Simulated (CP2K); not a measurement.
# Near-edge X-ray absorption of 2-acetylthiophene by TDDFT

Wanted: line positions and strengths at the C K edge of 2-acetylthiophene.

Program: CP2K 2026.2. Level of theory: linear-response TDDFT with core-valence separation, all-electron GAPW. Results are calculated unless marked as measured.

## (1) The starting structure

Bond lengths: C1–C2 1.511 Å, C2–O3 1.232 Å, C2–C4 1.459 Å, C4–C5 1.384 Å, C5–C6 1.427 Å, C6–C7 1.376 Å, C4–S8 1.717 Å, C7–S8 1.708 Å, C1–H9 1.094 Å, C1–H10 1.093 Å, C1–H11 1.093 Å, C5–H12 1.083 Å, C6–H13 1.083 Å, C7–H14 1.082 Å. Angles: C1–C2–O3 119.2°, C1–C2–C4 116.6°, O3–C2–C4 124.2°, C2–C1–H9 109.5°, C2–C1–H10 110.1°, C2–C1–H11 110.1°, H9–C1–H10 108.3°, H9–C1–H11 108.3°, H10–C1–H11 110.4°, C2–C4–C5 129.7°, C2–C4–S8 119.3°, C5–C4–S8 111.0°, C4–C5–C6 112.6°, C4–C5–H12 124.0°.

## (2) Geometry

The start structure is a rough guess, built from the bonding pattern.

The input, run.inp:

```
&GLOBAL
  PROJECT mol
  RUN_TYPE GEO_OPT
  PRINT_LEVEL LOW
  PREFERRED_DIAG_LIBRARY SCALAPACK
&END GLOBAL
&MOTION
  &GEO_OPT
    OPTIMIZER BFGS
    MAX_ITER 60
    MAX_FORCE 6.0E-4
    MAX_DR 6.0E-3
    RMS_DR 3.0E-3
  &END GEO_OPT
&END MOTION
&FORCE_EVAL
  &DFT
    BASIS_SET_FILE_NAME BASIS_MOLOPT_UZH
    POTENTIAL_FILE_NAME POTENTIAL_UZH
    CHARGE 0
    &MGRID
      CUTOFF 320
      REL_CUTOFF 40
    &END MGRID
    &SCF
      EPS_SCF 1.0E-6
      MAX_SCF 60
    &END SCF
    &XC
      &XC_FUNCTIONAL PBE
      &END XC_FUNCTIONAL
    &END XC
  &END DFT
  &SUBSYS
    &CELL
      ABC 14 14 14
      PERIODIC XYZ
    &END CELL
    &TOPOLOGY
      &CENTER_COORDINATES
      &END CENTER_COORDINATES
    &END TOPOLOGY
    &COORD
      C    -2.293900   -0.235500   -0.397500
      C    -1.320900   -0.467100    0.735600
      O    -1.741300   -0.903900    1.808400
      C     0.078600   -0.149000    0.470500
      C     0.670400    0.342500   -0.680100
      C     2.078500    0.522300   -0.538800
      C     2.519500    0.163400    0.713900
      S     1.243800   -0.385400    1.708600
      H    -3.302700   -0.510200   -0.074400
      H    -2.027000   -0.857900   -1.255900
      H    -2.299300    0.821000   -0.678900
      H     0.129700    0.568000   -1.591500
      H     2.733900    0.895900   -1.316500
      H     3.530700    0.195900    1.096500
    &END COORD
    &KIND C
      BASIS_SET TZV2P-MOLOPT-PBE-GTH-q4
      POTENTIAL GTH-PBE-q4
    &END KIND
    &KIND O
      BASIS_SET TZV2P-MOLOPT-PBE-GTH-q6
      POTENTIAL GTH-PBE-q6
    &END KIND
    &KIND S
      BASIS_SET TZV2P-MOLOPT-PBE-GTH-q6
      POTENTIAL GTH-PBE-q6
    &END KIND
    &KIND H
      BASIS_SET TZV2P-MOLOPT-PBE-GTH-q1
      POTENTIAL GTH-PBE-q1
    &END KIND
  &END SUBSYS
&END FORCE_EVAL
```

Run with:

```sh
OMP_NUM_THREADS=2 cp2k.psmp -i run.inp -o run.out
```

Numbers of over 12 decimals in the logs are rounded to 6 here.

The log of the run:

```text
 [... set-up and first SCF ...]
    20 DIIS/Diag.  0.57E-06    1.6     0.00000097       -63.9118310564 -9.17E-13
  *** SCF run converged in    20 steps ***
  Electronic density on regular grids:        -42.0000000090       -0.0000000090
  Core density on regular grids:               41.9999999968       -0.0000000032
  Total charge density on r-space grids:       -0.0000000122
  Total charge density g-space grids:          -0.0000000122
  Overlap energy of the core charge distribution:               3.12866e-06
[...]
Total charge density on r-space grids:        0.0000000183
  Total charge density g-space grids:           0.0000000183
  Overlap energy of the core charge distribution:               2.81487e-06
  Self energy of the core charge distribution:               -154.142722
  Core Hamiltonian energy:                                     45.110625
  Hartree energy:                                              63.407658
  Exchange-correlation energy:                                -18.289227
  Total energy:                                               -63.913662
 ENERGY| Total FORCE_EVAL ( QS ) energy [hartree]            -63.913662
```

Elapsed: 7.7 min, on 2 threads of Arm Neoverse V2, shared host; peak memory 1.5 GiB; 13 min of CPU time.

The optimisation converged. Bond lengths (Å): C1–C2 1.517, C2–O3 1.236, C2–C4 1.470, C4–C5 1.389, C4–S8 1.734, C5–C6 1.415, C6–C7 1.382, C7–S8 1.710, C–H 1.087 to 1.100.

## (3) C K edge, PBEh(45%), aug-cc-pVDZ

One atom of each bonding pattern is excited: C1 (bonded to C and 3 H), C2 (bonded to 2 C and O), C4 (bonded to 2 C and S), C5 (bonded to 2 C and H), C6 (bonded to 2 C and H) and C7 (bonded to C, S and H).

The input, run.inp:

```
&GLOBAL
  PROJECT mol
  RUN_TYPE ENERGY
  PRINT_LEVEL LOW
  PREFERRED_DIAG_LIBRARY SCALAPACK
&END GLOBAL
&FORCE_EVAL
  &DFT
    BASIS_SET_FILE_NAME EMSL_BASIS_SETS
    POTENTIAL_FILE_NAME POTENTIAL
    AUTO_BASIS RI_XAS MEDIUM
    CHARGE 0
    &MGRID
      CUTOFF 300
      REL_CUTOFF 50
      NGRIDS 5
    &END MGRID
    &QS
      METHOD GAPW
    &END QS
    &POISSON
      PERIODIC NONE
      PSOLVER WAVELET
    &END POISSON
    &SCF
      SCF_GUESS ATOMIC
      EPS_SCF 1.0E-07
      MAX_SCF 60
    &END SCF
    &XC
      &XC_FUNCTIONAL
        &HYB_GGA_XC_PBEH
          _BETA 0.45
        &END HYB_GGA_XC_PBEH
      &END XC_FUNCTIONAL
      &HF
        FRACTION 0.45
        &MEMORY
          MAX_MEMORY 4800
        &END MEMORY
      &END HF
    &END XC
    &XAS_TDP
      &DONOR_STATES
        DEFINE_EXCITED BY_INDEX
        ATOM_LIST 1 2 4 5 6 7
        STATE_TYPES 1s 1s 1s 1s 1s 1s
        N_SEARCH 12
        LOCALIZE
      &END DONOR_STATES
      TAMM_DANCOFF T
      N_EXCITED 30
      GRID C 150 200
      &KERNEL
        RI_REGION 3
        &XC_FUNCTIONAL
          &HYB_GGA_XC_PBEH
            _BETA 0.45
          &END HYB_GGA_XC_PBEH
        &END XC_FUNCTIONAL
        &EXACT_EXCHANGE
          FRACTION 0.45
        &END EXACT_EXCHANGE
      &END KERNEL
    &END XAS_TDP
    &LOCALIZE
    &END LOCALIZE
  &END DFT
  &SUBSYS
    &CELL
      ABC 15 15 15
      PERIODIC NONE
    &END CELL
    &TOPOLOGY
      &CENTER_COORDINATES
      &END CENTER_COORDINATES
    &END TOPOLOGY
    &COORD
      C    -2.324162   -0.250668   -0.399240
      C    -1.329740   -0.454067    0.728580
      O    -1.685132   -0.870333    1.837079
      C     0.080679   -0.138549    0.460927
      C     0.690993    0.347055   -0.688350
      C     2.086891    0.521068   -0.537345
      C     2.519186    0.164351    0.726391
      S     1.241511   -0.377029    1.726278
      H    -3.321089   -0.536241   -0.049779
      H    -2.052900   -0.858878   -1.273862
      H    -2.336076    0.800221   -0.722341
      H     0.145624    0.568676   -1.603357
      H     2.749935    0.888726   -1.317488
      H     3.534280    0.195667    1.112508
    &END COORD
    &KIND C
      BASIS_SET aug-cc-pVDZ
      POTENTIAL ALL
    &END KIND
    &KIND O
      BASIS_SET aug-cc-pVDZ
      POTENTIAL ALL
    &END KIND
    &KIND S
      BASIS_SET aug-cc-pVDZ
      POTENTIAL ALL
    &END KIND
    &KIND H
      BASIS_SET aug-cc-pVDZ
      POTENTIAL ALL
    &END KIND
  &END SUBSYS
&END FORCE_EVAL
```

The log of the run:

```text
[banner, memory and clock lines left out]
 [... set-up lines ...]
 [... banner ...]
 TOTAL NUMBERS AND MAXIMUM NUMBERS
  Total number of            - Atomic kinds:                                   4
                             - Atoms:                                         14
                             - Shell sets:                                    94
                             - Shells:                                       104
                             - Primitive Cartesian functions:                185
                             - Cartesian basis functions:                    258
                             - Spherical basis functions:                    242
  Maximum angular momentum of the orbital basis functions:                     2
 SCF PARAMETERS         Density guess:                                    ATOMIC
                        max_scf:                                              60
                        max_scf_history:                                       0
                        max_diis:                                              4
                        eps_scf:                                        1.00E-07
                        eps_scf_history:                                0.00E+00
                        eps_diis:                                       1.00E-01
                        eps_eigval:                                     1.00E-05
                        level_shift [a.u.]:                             0.000000
                        Mixing method:                           DIRECT_P_MIXING
                        No outer SCF
 Extrapolation method: initial_guess
 Number of electrons:                                                         66
 Number of occupied orbitals:                                                 33
 Number of molecular orbitals:                                                33
 Number of orbital functions:                                                242
 Number of independent orbital functions:                                    242
 SCF WAVEFUNCTION OPTIMIZATION
  Step     Update method      Time    Convergence         Total energy    Change
     1 P_Mix/Diag. 0.40E+00   30.3     2.21126783      -707.6011276665 -7.08E+02
     2 P_Mix/Diag. 0.40E+00    5.1     1.31030212      -706.3802939559  1.22E+00
     3 P_Mix/Diag. 0.40E+00    5.1     0.77483655      -705.8240105114  5.56E-01
     4 P_Mix/Diag. 0.40E+00    5.1     0.45140175      -705.5566395387  2.67E-01
     5 P_Mix/Diag. 0.40E+00    5.1     0.26129087      -705.4208997800  1.36E-01
     6 P_Mix/Diag. 0.40E+00    5.1     0.14957645      -705.3486345087  7.23E-02
     7 P_Mix/Diag. 0.40E+00    5.1     0.08451476      -705.3087042469  3.99E-02
     8 DIIS/Diag.  0.20E-02    5.2     0.07267511      -705.2860358328  2.27E-02
     9 DIIS/Diag.  0.42E-03    5.2     0.00112939      -705.2540308558  3.20E-02
    10 DIIS/Diag.  0.77E-03    5.2     0.00119518      -705.2540288633  1.99E-06
    11 DIIS/Diag.  0.29E-03    5.2     0.00071521      -705.2540315442 -2.68E-06
    12 DIIS/Diag.  0.57E-04    5.0     0.00011386      -705.2540318281 -2.84E-07
    13 DIIS/Diag.  0.36E-04    5.1     0.00003056      -705.2540318318 -3.73E-09
    14 DIIS/Diag.  0.13E-04    5.1     0.00000754      -705.2540318326 -8.02E-10
    15 DIIS/Diag.  0.27E-05    5.1     0.00000483      -705.2540318328 -1.12E-10
    16 DIIS/Diag.  0.68E-06    5.3     0.00000344      -705.2540318328 -2.29E-11
    17 DIIS/Diag.  0.52E-06    5.2     0.00000082      -705.2540318328 -1.14E-12
    18 DIIS/Diag.  0.26E-06    5.2     0.00000038      -705.2540318328 -3.41E-13
    19 DIIS/Diag.  0.22E-06    5.2     0.00000021      -705.2540318328  3.41E-13
    20 DIIS/Diag.  0.11E-06    5.1     0.00000007      -705.2540318328  2.27E-13
  *** SCF run converged in    20 steps ***
  Electronic density on regular grids:        -46.0485199118       19.9514800882
  Core density on regular grids:               66.0000000000       -0.0000000000
  Hard and soft densities (Lebedev):         -301.6492825043     -281.6978023725
  Total Rho_soft + Rho1_hard - Rho1_soft      -66.0000000436
  Total charge density (r-space):              -0.0000000436
  Total Rho_soft + Rho0_soft (g-space):         0.0000000456
  Overlap energy of the core charge distribution:               1.02662e-05
  Self energy of the core charge distribution:               -427.992936
  Core Hamiltonian energy:                                   -276.120893
  Hartree energy:                                             141.630012
  Exchange-correlation energy:                                -12.833988
  Hartree-Fock Exchange energy:                               -29.898733
  GAPW| Exc from hard and soft atomic rho1:                   -25.864436
  GAPW| local Eh = 1 center integrals:                        -74.173068
  Total energy:                                              -705.254032
  !===========================================================================!
  !                              XAS TDP                                      !
  !    Starting TDDFPT driven X-rays absorption spectroscopy calculations     !
  !===========================================================================!
  # Create and initialize the XAS_TDP environment
 LOCALIZE| The spread relative to a set of orbitals is computed
[...]
# Diagonalize localized MOs wrt the KS matrix in the subspace of each excited
    atom for better donor state identification.
  # Assign the relevant subset of the   12  lowest energy MOs to excited atoms
                    Associated    Associated        Distance to   MO spread (Ang^2)
  Spin  MO index    atom index     atom kind    MO center (Ang)   -w_i ln(|z_ij|^2)
     1         3             2             C          7.745E-05           2.755E-02
     1         4             7             C          2.933E-05           2.756E-02
     1         5             4             C          2.997E-05           2.757E-02
     1         6             5             C          1.389E-05           2.757E-02
     1         7             6             C          1.525E-05           2.757E-02
     1         8             1             C          1.886E-05           2.757E-02
  # Integrating the xc kernel on the atomic grids ...
      Excited atom, natoms in RI_REGION:
                 1                    8
                 2                   10
                 4                   11
                 5                    8
                 6                    8
                 7                    7
  # Computing the RI 3-center Coulomb integrals ...
  # Computing the RI 3-center Exchange integrals for batch    1(/   3) of 2 atoms of kind: C
  # Start of calculations for donor state of type 1s for atom   5 of kind C
    The following localized MO(s) have been associated with the donor state(s)
    based on the overlap with the components of a minimal STO basis:
                                             Spin   MO index     overlap(sum)
                                                1          6          0.97371
    The next best overlap for spin 1 is 0.00000 for MO with index    1
    Mulliken population analysis retricted to the associated MO(s) yields:
                                                  Spin  MO index     charge
                                                     1         6      0.972
    Calculations done:
    First singlet XAS excitation energy (eV):                281.086411
  # Start of calculations for donor state of type 1s for atom   7 of kind C
    The following localized MO(s) have been associated with the donor state(s)
    based on the overlap with the components of a minimal STO basis:
                                             Spin   MO index     overlap(sum)
                                                1          4          0.98205
    The next best overlap for spin 1 is 0.00000 for MO with index    1
    Mulliken population analysis retricted to the associated MO(s) yields:
                                                  Spin  MO index     charge
                                                     1         4      0.981
    Calculations done:
    First singlet XAS excitation energy (eV):                281.469946
  # Computing the RI 3-center Exchange integrals for batch    2(/   3) of 2 atoms of kind: C
  # Start of calculations for donor state of type 1s for atom   4 of kind C
    The following localized MO(s) have been associated with the donor state(s)
    based on the overlap with the components of a minimal STO basis:
                                             Spin   MO index     overlap(sum)
                                                1          5          0.97849
    The next best overlap for spin 1 is 0.00000 for MO with index    1
    Mulliken population analysis retricted to the associated MO(s) yields:
                                                  Spin  MO index     charge
                                                     1         5      0.977
    Calculations done:
    First singlet XAS excitation energy (eV):                281.599313
  # Start of calculations for donor state of type 1s for atom   6 of kind C
    The following localized MO(s) have been associated with the donor state(s)
    based on the overlap with the components of a minimal STO basis:
                                             Spin   MO index     overlap(sum)
                                                1          7          0.97803
    The next best overlap for spin 1 is 0.00000 for MO with index    1
    Mulliken population analysis retricted to the associated MO(s) yields:
                                                  Spin  MO index     charge
                                                     1         7      0.976
    Calculations done:
    First singlet XAS excitation energy (eV):                281.814791
  # Computing the RI 3-center Exchange integrals for batch    3(/   3) of 2 atoms of kind: C
  # Start of calculations for donor state of type 1s for atom   1 of kind C
    The following localized MO(s) have been associated with the donor state(s)
    based on the overlap with the components of a minimal STO basis:
                                             Spin   MO index     overlap(sum)
                                                1          8          0.98934
    The next best overlap for spin 1 is 0.00000 for MO with index    1
    Mulliken population analysis retricted to the associated MO(s) yields:
                                                  Spin  MO index     charge
                                                     1         8      0.989
    Calculations done:
    First singlet XAS excitation energy (eV):                282.240168
  # Start of calculations for donor state of type 1s for atom   2 of kind C
    The following localized MO(s) have been associated with the donor state(s)
    based on the overlap with the components of a minimal STO basis:
                                             Spin   MO index     overlap(sum)
                                                1          3          0.99143
    The next best overlap for spin 1 is 0.00000 for MO with index    1
    Mulliken population analysis retricted to the associated MO(s) yields:
                                                  Spin  MO index     charge
                                                     1         3      0.991
    Calculations done:
    First singlet XAS excitation energy (eV):                281.921748
  !===========================================================================!
  !     End of TDDFPT driven X-rays absorption spectroscopy calculations      !
  !===========================================================================!
 ENERGY| Total FORCE_EVAL ( QS ) energy [hartree]           -705.254032
```

Elapsed: 2.7 min, on 2 threads; peak memory 3.5 GiB.

242 basis functions. The leading line of an atom is its first one with 35 % of the strongest within 2.5 eV of its lowest line over the strength cut. The first lines with a strength over 0.0015, states within 0.01 eV together:

```csv
atom,energy (eV),states,"strength, one atom"
C1 (bonded to C and 3 H),283.98,1,0.0063
,284.65,1,0.0207
,284.91,1,0.0188
,285.32,1,0.0022
,285.50,1,0.0040
,285.93,1,0.0091
,286.43,1,0.0055
C2 (bonded to 2 C and O),281.92,1,0.0628
,286.63,1,0.0108
,288.05,1,0.0044
,288.33,1,0.0017
,288.46,1,0.0017
,288.74,1,0.0030
,288.93,1,0.0015
C4 (bonded to 2 C and S),281.60,1,0.0303
,284.37,1,0.0399
,284.62,1,0.0214
,285.76,1,0.0042
,287.52,1,0.0038
,287.95,1,0.0036
,288.40,1,0.0017
C5 (bonded to 2 C and H),281.09,1,0.0453
,284.30,1,0.0087
,284.66,1,0.0108
,285.60,1,0.0023
,285.75,1,0.0029
,285.89,1,0.0015
,285.98,1,0.0050
C6 (bonded to 2 C and H),281.81,1,0.0366
,282.91,1,0.0185
,284.44,1,0.0106
,285.32,1,0.0047
,285.45,1,0.0021
,285.73,1,0.0040
,285.92,1,0.0015
"C7 (bonded to C, S and H)",281.47,1,0.0499
,284.94,1,0.0245
,285.09,1,0.0041
,285.26,1,0.0205
,286.19,1,0.0044
,286.32,1,0.0031
,286.77,1,0.0016
```

On this uncorrected scale the thresholds (GW2X ionisation energy less its shift, from the run below) lie at C1 286.2, C2 288.8, C4 287.1, C5 286.8, C6 286.5 and C7 287.3 eV; lines above them are discretised continuum.

Broadened with Gaussians of full width 0.5 eV, alike atoms added (oscillator strength per eV; rows of zeros left out):

```csv
E (eV),sum,C1,C2,C4
280.50,0.002,0.000,0.000,0.000
280.75,0.025,0.000,0.000,0.000
281.00,0.087,0.000,0.000,0.001
281.25,0.136,0.000,0.001,0.015
281.50,0.196,0.000,0.017,0.051
281.75,0.234,0.000,0.085,0.044
282.00,0.171,0.000,0.110,0.010
282.25,0.045,0.000,0.036,0.001
282.50,0.009,0.000,0.003,0.000
282.75,0.026,0.000,0.000,0.000
283.00,0.032,0.000,0.000,0.000
283.25,0.010,0.000,0.000,0.000
283.50,0.002,0.001,0.000,0.000
283.75,0.009,0.007,0.000,0.001
284.00,0.038,0.012,0.000,0.017
284.25,0.118,0.012,0.000,0.073
284.50,0.183,0.037,0.000,0.096
284.75,0.172,0.062,0.000,0.048
285.00,0.132,0.044,0.000,0.009
285.25,0.094,0.019,0.000,0.001
285.50,0.065,0.015,0.000,0.005
285.75,0.060,0.018,0.000,0.009
286.00,0.059,0.019,0.000,0.005
286.25,0.051,0.015,0.004,0.004
286.50,0.065,0.020,0.017,0.004
286.75,0.068,0.023,0.017,0.004
287.00,0.062,0.028,0.005,0.005
287.25,0.087,0.051,0.001,0.006
287.50,0.089,0.050,0.001,0.009
287.75,0.077,0.026,0.005,0.009
288.00,0.074,0.015,0.011,0.008
288.25,0.070,0.013,0.012,0.006
288.50,0.060,0.008,0.010,0.009
288.75,0.053,0.003,0.010,0.011
289.00,0.045,0.002,0.010,0.010
```

(Part 1 of 2 ends here.)

[Banner, clock and machine lines of the logs are left out without a mark of their own.]

[Logs are printed without paths, hosts, clocks, repeated set-up lines and the standing remarks that a program may print on its own settings, such as how far it seeks lower states.]

[Hosts, paths, dates, database ids (printed as entryN), source tags and the programs' standing remarks are cut or masked in the printed files.]
